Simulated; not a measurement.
# Co (P6_3/mmc): electron–phonon coupling and resistivity, part 2 of 5

Aim: how strongly do electrons couple to phonons in Co (P6_3/mmc), and what resistivity does that give?

DFT PBE, scalar-relativistic, plane waves, PAW.

So far. Step 2 (Relaxation): The largest force is now zero by symmetry and the largest stress component 0.037 GPa. The relaxed cell has a = 2.495, c = 4.035 Å (conventional setting).

## 3. Tight relaxation

No force is left; the cell is relaxed once more with another smearing and tight thresholds.

Input file input.yaml:

```yaml
crystal:
  lattice:
    - [2.4947401033, 0.0, 0.0]
    - [-1.2473700516, 2.1605083053, 0.0]
    - [0.0, 0.0, 4.0350827531]
  atoms:
    - { symbol: Co, position: [0.3333333333, 0.6666666667, 0.25], spin: 1.88 }
    - { symbol: Co, position: [0.6666666667, 0.3333333333, 0.75], spin: 1.88 }
kpoints:
  mp_grid: { grid: [15, 15, 8] }
hamiltonian:
  xc: pbe
scf:
  occupations: { method: gaussian, width: 0.15 }
output:
  forces: true
  stress: true
  eigenvalues: true
  populations: true
magnetization:
  spin_polarized: true
relax:
  adjacent_minimum: "off"
  f_tol: 0.001
  max_steps: 60
  cell: { stress_tol: 0.01 }
```

Started as:

```
dft run input.yaml --threads 4 --pin off --max-ram 10240MiB --backend cpu --events-out ev --progress --plain --runs-dir out
```

Numbers of over 12 decimals in the logs are rounded to 6 here.

The log of the run:

```text
[the first part of the log is left out]
  E_aug_tail   = 0.000166  (compensation charges beyond the density's cutoff)
  E_ewald      = -5425.042001
  E_smearing   = -0.018653  (= −TS)
  E_closure    = -0.000000  (closes the sum)
  Σ components = -10252.315869   (vs F -10252.315869, Δ=0.00e0)
[...]
--- Stress (GPa, compression-positive) ---
       -0.001152      -0.000000      -0.000000
       -0.000000      -0.001152      -0.000000
       -0.000000      -0.000000      -0.001132
  P = ⅓ Tr σ = -0.0011 GPa (-0.011 kbar)
--- Band table (eV; the first three rows and the last of 270) ---
[...]
--- Relaxed structure (3 steps of the walk, 3 accepted, 1 SCFs on fresh bases) ---
[...]
cell:  # Å, volume = 21.7478 Å³
    - [2.494567, -2.8865530530551846e-11, 0.0]
    - [-1.247283, 2.160358, 0.0]
    - [0.0, 0.0, 4.035473]
  atoms:
    - { symbol: Co, position: [0.333333, 0.666667, 0.25] }
    - { symbol: Co, position: [0.666667, 0.333333, 0.75] }
--- Löwdin populations: 2 sites ---
  site symbol       q [e]    m [muB]
     0     Co     16.7810     1.6949
     1     Co     16.7810     1.6949
  spilling = 0.012884 (of n_electrons = 34.000000)
```

The job ended after 7.1 s (4 threads of Arm Neoverse V2, shared host; peak memory 0.4 GiB).

Little changed from the start: no atom moved by 0.005 Å and no cell edge by 0.1 %.

This step gave:

```yaml
magnetization: 3.258 μB
absolute_magnetization: 3.588 μB
site_moments: 1.705, 1.705 μB
pressure: -0.001145 GPa
```

The largest force is now zero by symmetry and the largest stress component 0.0012 GPa, small enough for phonons.

## 4. Phonons by linear response: q 2×2×2, k 8×8×4

Before any scattering is computed, the phonons show whether the structure is a minimum.

Input file input.yaml:

```yaml
crystal:
  lattice:
    - [2.4945666513, 0.0, 0.0]
    - [-1.2472833256, 2.1603580915, 0.0]
    - [0.0, 0.0, 4.0354725021]
  atoms:
    - { symbol: Co, position: [0.3333333333, 0.6666666667, 0.25], spin: 1.88 }
    - { symbol: Co, position: [0.6666666667, 0.3333333333, 0.75], spin: 1.88 }
kpoints:
  mp_grid: { grid: [8, 8, 4] }
hamiltonian:
  xc: pbe
scf:
  occupations: { method: gaussian, width: 0.15 }
output:
  eigenvalues: true
  populations: true
magnetization:
  spin_polarized: true
phonons:
  method: dfpt
  qmesh: [2, 2, 2]
  temperatures: { t_max: 1000, t_step: 50 }
  qpath:
    path:
      - [[0.0, 0.0, 0.0], [0.5, 0.0, 0.0], [0.33333333, 0.33333333, 0.0], [0.0, 0.0, 0.0], [0.0, 0.0, 0.5], [0.5, 0.0, 0.5], [0.33333333, 0.33333333, 0.5], [0.0, 0.0, 0.5]]
      - [[0.5, 0.0, 0.5], [0.5, 0.0, 0.0]]
      - [[0.33333333, 0.33333333, 0.5], [0.33333333, 0.33333333, 0.0]]
    npoints: 10
```

The log of the run:

```text
[...]
Crystal: 2 atoms, lattice volume = 21.748 Å³
Basis set: ecut = 420 eV, 403 PW (Γ), exchange–correlation on 36×36×60 points (8 copies of the dense FFT grid, shifted against one another)
Bands: 23, of which v1, the nominal top of the filled ones, is band 17 counted from 1 (16 counted from 0)
Symmetry: 24 space group operations
[...]
k-points: 30 of 256
[...]
Starting moments: Σ|m| = 3.76 μB on 2 of 2 sites
[...]
SCF 1 converged in 11 iterations: F = -10252.321607 eV  dr2 = 4.59e-9
[...]
a single point of the input's cell can leave the moments in the input for a lower state (scf.lower_state_search): this run first made a single point of its cell. This run's own SCFs start from the density of the state that the single point found, with the moments in the input. The single point stayed on the moments in the input.
[...]
Stability of the state it starts from, as read at its close in the collinear treatment: not read negative (Ritz values of 1 − χ₀K, real part plus size of imaginary part, from 0.76 to 0.85, by its mixing steps under the symmetry group of the SCF that read it); its run was given moments
[...]
SCF iter   6: F=-10252.321607 eV  HF=-10252.321607 eV  |F-HF|=1.82e-12  |Δ(HF+E_count)|=    0.00e0  Δρ=4.83e-8 (↑4.04e-8 ↓4.83e-8)  dr2=1.07e-12  dr2_m=4.15e-14  M=3.202 μB ∫|m|=3.538 μB  ethr=1.00e-12  ⟨swp⟩=3.5  Hψ=5182  notcnv=0
SCF 2 converged in 6 iterations: F = -10252.321607 eV  dr2 = 1.07e-12
NSCF: frozen V_eff on 30 k-points
WARN: eigensolver did not converge (σ=↓ k=0): 1 band(s) unlocked after 20 sweeps at ethr=1.00e-12 eV (storage-precision floor; scheduled 1.00e-12 eV) (lowest unlocked band 22, counted from 0; max residual 4.84e-5 eV among the unlocked bands, 4.84e-5 eV over every band; other slots of this pass that fall short are told together in one closing line; warning suppressed until the next SCF loop or pass starts)
[...]
DFPT response loops at q = (0, 0, 0) (fractional): preconditioner auto → Kerker (q_TF=auto, 2.939 Å⁻¹) (partly filled bands, converged f_vac=0.000); β = 1.00, the filter's whole step (`scf.mixing.beta` (0.30) is not read by the response loops under this deck's `scf.mixing.preconditioner`; to damp them name `kerker` or `kerker_dos`, under which they read `scf.mixing.beta`, and type it under 1.00, their step now; both keys bind the ground state too); Broyden in place of MSR1
[...]
SCF converged after 6 iterations
Magnetization: 3.2020 μB (18.6010 up, 15.3990 down)
Absolute magnetization: 3.5396 μB (∫|ρ↑−ρ↓|, with the PAW one-centre terms)
[...]
Per-site moments (μB) at R_I (Å): [(1.678380, 1.022596), (1.678380, 1.022596)]
Free energy (F): -10252.321607 eV
[...]
Internal energy: -10252.304681 eV  (E = F + TS)
E sigma→0 (E₀):  -10252.313144 eV
Entropy (-TS):   -0.016926 eV (-8.463 meV/atom)
Fermi energy:    18.670616 eV
[...]
--- Band table (eV; the first three rows and the last of 60) ---
  k-point 0 ↑: bands = [... 13 lower, 16.3733, 16.3733, 16.7282, 16.7282, 17.8373, 17.8373, 18.4679, 24.9222, ... 2 higher]
  k-point 1 ↑: bands = [... 13 lower, 16.2222, 16.2222, 16.7521, 17.0467, 17.0467, 17.7887, 17.7887, 27.9505, ... 2 higher]
  k-point 2 ↑: bands = [... 13 lower, 15.9914, 15.9914, 15.9914, 17.5232, 17.5232, 17.5232, 17.5232, 33.4945, ... 2 higher]
  k-point 29 ↓: bands = [... 13 lower, 16.9194, 18.5361, 18.5361, 19.7847, 19.7847, 23.9203, 23.9203, 26.9701, ... 2 higher]
--- Phonons (Γ-DFPT): 2 representative perturbations + reference (Σ response iterations 6) ---
  ASR residual: 4.541e-5 → 0.000e0 eV/Å²; symmetrization residual: 1.296e-9 eV/Å²
  ASR residual per site (eV/Å²): 4.54e-5 4.54e-5
  Γ frequencies (cm⁻¹): 0.00 0.00 0.00 160.32 160.32 237.83
--- Phonons (arbitrary-q DFPT): 4 irreducible q on the 2×2×2 mesh ---
  q = [0.0000, 0.0000, 0.0000] (star 1, of the zone-centre solve; hermiticity 2.11e-10, symmetrization 1.06e-10): -0.00 -0.00 0.00 160.32 160.32 237.83
  q = [0.0000, 0.0000, -0.5000] (star 1, 2 solved perturbations in 93 linear systems a pass and spin channel, the states on 63 of 256 k-point pairs; hermiticity 1.32e-8, symmetrization 6.60e-9): 108.97 108.97 108.97 108.97 229.79 229.79
  q = [0.0000, -0.5000, 0.0000] (star 3, 3 solved perturbations on 63 of 256 k-point pairs; hermiticity 2.07e-8, symmetrization 7.10e-10): 137.04 170.77 199.67 241.03 262.18 281.14
[...]
sum rule: each row above includes the acoustic sum rule's correction from the zone centre's row sums; it moved no ω² by more than (0.46 cm⁻¹)²
  mesh force constants: q→R imaginary residual 1.19e-17; ASR residual 4.541e-5 → 0.000e0 eV/Å²; symmetrization residual 5.773e-15 eV/Å²
  interpolated dispersion: 93 rows × 6 modes
  density of states and harmonic sums: on the 28×28×16 q-mesh, interpolated from the force constants of a 2×2×2 supercell (no non-analytic term)
  largest difference from the sums on the solved wave vectors: F 5.61e-2 eV, S 8.84e-5 and C_V 3.23e-5 eV/K
  zero-point energy: 0.074089 eV/cell   skipped modes (ω ≤ 0): 3   left out of the sums: 3.99e-5 of the cell's modes: C_V's classical limit lies that fraction below 3 k_B per atom; for a crystal, a wire or a layer, F and S can be off by more, and a phonons.interpolated_qmesh denser along its periods is the remedy for the sampling
--- Löwdin populations: 2 sites ---
  site symbol       q [e]    m [muB]
     0     Co     16.7815     1.6648
     1     Co     16.7815     1.6648
  spilling = 0.012850 (of n_electrons = 34.000000)
```

The job ended after 15 s (4 threads; peak memory 0.56 GiB; 57 s of CPU time).

Numbers from this step:

* magnetization: 3.202 μB
* absolute magnetization: 3.540 μB
* site moments: 1.678, 1.678 μB
* zero point energy: 0.07409 eV/cell
* share of imaginary modes in the plain interpolation between solved wavevectors: 0
* highest frequency, solved or plainly interpolated: 289.3 cm⁻¹
* Debye temperature (second moment): 382 K

Solved on the 2×2×2 mesh alone; all other wavevectors are interpolated. Phonon branches along the path, in cm⁻¹:

```
    point  branch 1  branch 2  branch 3  branch 4  branch 5  branch 6
        Γ         0         0         0       160       160       238
  halfway        97       112       181       185       229       244
        M       137       171       200       241       262       281
  halfway       170       185       218       234       253       274
        K       211       213       213       238       238       261
  halfway       124       128       180       214       234       243
        Γ         0         0         0       160       160       238
  halfway        57        57       143       146       146       246
        A       109       109       109       109       230       230
  halfway       153       153       175       175       241       241
        L       177       177       187       187       286       286
  halfway       166       166       216       216       280       280
        H       161       161       244       244       268       268
  halfway       162       162       184       184       247       247
        A       109       109       109       109       230       230
jump to L       177       177       187       187       286       286
  halfway       157       165       199       215       272       288
        M       137       171       200       241       262       281
jump to H       161       161       244       244       268       268
  halfway       183       183       223       257       258       258
        K       211       213       213       238       238       261
```

The phonon branches as a text plot (rows in cm⁻¹):

```
    283 |       ***                       ***            ****
    271 |      *   *                    **   ******       ** *
    259 |     * *** ****               *                    * ***
    247 |   *****  ** ******    **    *        *   *         *
    235 |***  *  ********** ****  ****        * *   *****  ***  *
    223 |          ** **          *          *   *            **
    211 |   **    *  *  * *                 *     *       *     *
    199 |      ***  * *  * *               *             ****
    187 |  * **    *   *         *        *        *     *     *
    175 | ***    **     * ***         ******        *    *  * *
    163 |**    **       *   ****       *    ********     *** *
    151 |   * *   *      *      *    **             **     *
    139 |       **               *                   **     *
    127 |    ***          **        **                *
    115 |  * *                  * ***                  **
    102 |                         *
     90 |   *               *
     78 | * *              *     *
     66 |  *                   *
     54 |                   *
     42 |**                  *  *
     30 |                    *
     18 |*                     *
      6 |                     *
         Γ      M    K        Γ   A       L    H       A|L M|H  K
```

Lowest modes at the softest wavevector of the mesh. Modes at q = (0.000, 0.000, 0.500):

```
mode  frequency (cm⁻¹)
   1             109.0
   2             109.0
   3             109.0
   4             109.0
   5             229.8
   6             229.8
```

Displacements in mode 2 (109.0 cm⁻¹), the largest set to 1, in the home cell:
```
Co1 1.00 0.00 0.00
Co2 0.00 0.00 0.00
```

Displacements in mode 5 (229.8 cm⁻¹), the largest set to 1, in the home cell:
```
Co1  0.00  0.00 -0.77
Co2  0.00  0.00 -1.00
```

Among the solved wavevectors the lowest mode, translations apart, is 109 cm⁻¹, so these are real on this k mesh.

(Part 2 of 5 ends here.)

[Logs are printed without paths, hosts, clocks, repeated set-up lines and the standing remarks that a program may print on its own settings, such as how far it seeks lower states.]

[Hosts, paths, dates, database ids (printed as entryN), source tags and the programs' standing remarks are cut or masked in the printed files.]
